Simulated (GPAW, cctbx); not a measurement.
# By hand: from a DFT structure factor to an extinction distance in Mn3SnN

Mn3SnN, Pm-3m (no. 221), a = 3.8811 Å, b = 3.8811 Å, c = 3.8811 Å, α = 90.00°, β = 90.00°, γ = 90.00°.

```csv
atom,mult.,x,y,z
Sn1,1,0,0,0
Mn1,3,0,1/2,1/2
N1,1,1/2,1/2,1/2
```

The structure was built from the perovskite structure type, with a starting volume within about 10 % of a database entry's, and then relaxed; it need not be the stable form.

A DFT run (GPAW, PBE, 550 eV, 6×6×6 k-points, Fermi–Dirac width 0.1 eV, spin-polarised) gives the static X-ray structure factor of 121 as 21.891 e for the conventional cell; superposed free atoms give 21.758 e. **Problem.** Find the Fourier component V of the crystal potential and the two-beam extinction distance at 80 kV in both cases.

## 1. Geometry

The cell volume is Ω = 58.46 Å³ and d(121) = 1.5845 Å, so g = 1/d = 0.6311 Å⁻¹.

## 2. The nuclei

Electrons feel nuclei as well as electrons, so the nuclear charges are summed with the same phases.

Phase sums Σ exp(2πi h·x), turned so that the total is real and positive: Sn +1.000, Mn -1.000, N +1.000. Then F_Z = 50 × (+1.000) + 25 × (-1.000) + 7 × (+1.000) = 32.00 e. The electron term has the same sign for this reflection.

## 3. Mott–Bethe

Poisson's equation, term by term, gives V = (e/4πε₀)(F_Z − F)/(πΩg²), with e/4πε₀ = 14.3996 V Å.

The prefactor is 14.3996 × 1.5845²/(π × 58.46) = 0.19684 V per electron. Free atoms: (32.00 − 21.758) × 0.19684 = 2.016 V. Crystal: (32.00 − 21.891) × 0.19684 = 1.990 V. F changes by +0.61 % and V by -1.3 %: the same 0.13 e is measured against F_Z − F = 10.2 e in place of F = 21.8 e.

## 4. Extinction distance

In the two-beam case ξ = 1/(λU) with U = 2γm₀eV/h², that is ξ = 150.41 V Å²/(γλV).

At 80 kV, λ = 0.04176 Å and γ = 1.1566. Free atoms: ξ = 1545 Å. Crystal: ξ = 1565 Å. The thickness fringes go as sin²(πt/ξ), so the two patterns slip by a quarter of a period when t|1/ξ₁ − 1/ξ₀| = 1/4, at t ≈ 2974 nm, thicker than usual samples. Thermal motion, absorption and many-beam coupling, left out here, change a real pattern.

## 5. Answer

V(121) is 1.99 V against 2.02 V, and ξ is 1565 against 1545 Å. Limits: static atoms, two beams; a ferromagnetic start is the only order tried, and the real ground state may be antiferromagnetic or insulating; no Hubbard U on Mn.

Wall times of the underlying runs (Mn3SnN), on shared hosts:

| program | run | level | atoms | k-mesh | cutoff | hardware | wall time |
| --- | --- | --- | --- | --- | --- | --- | --- |
| GPAW | relaxation | PBE, spin-polarised | 5 | 5×5×5 | 900 eV | 4 MPI ranks of Intel Xeon Platinum 8488C (Sapphire Rapids) | 2.6 min |
| GPAW | SCF and density | PBE, spin-polarised | 5 | 6×6×6 | 550 eV | 4 MPI ranks of Intel Xeon Platinum 8488C (Sapphire Rapids) | 33 s |
| cctbx | structure factors | – | – | – | – | 1 thread of Intel Xeon Platinum 8488C (Sapphire Rapids) | 0.28 s |

Each time is that of one step. Some steps read the files of earlier runs, which need not all be listed here.

[Outputs are excerpts: Python notices, other lines and further rows are left out; steps that failed or that the build refused (PBEsol, TPSS) are not shown.]

[Logs are printed without paths, hosts, clocks, repeated set-up lines and the standing remarks that a program may print on its own settings, such as how far it seeks lower states.]
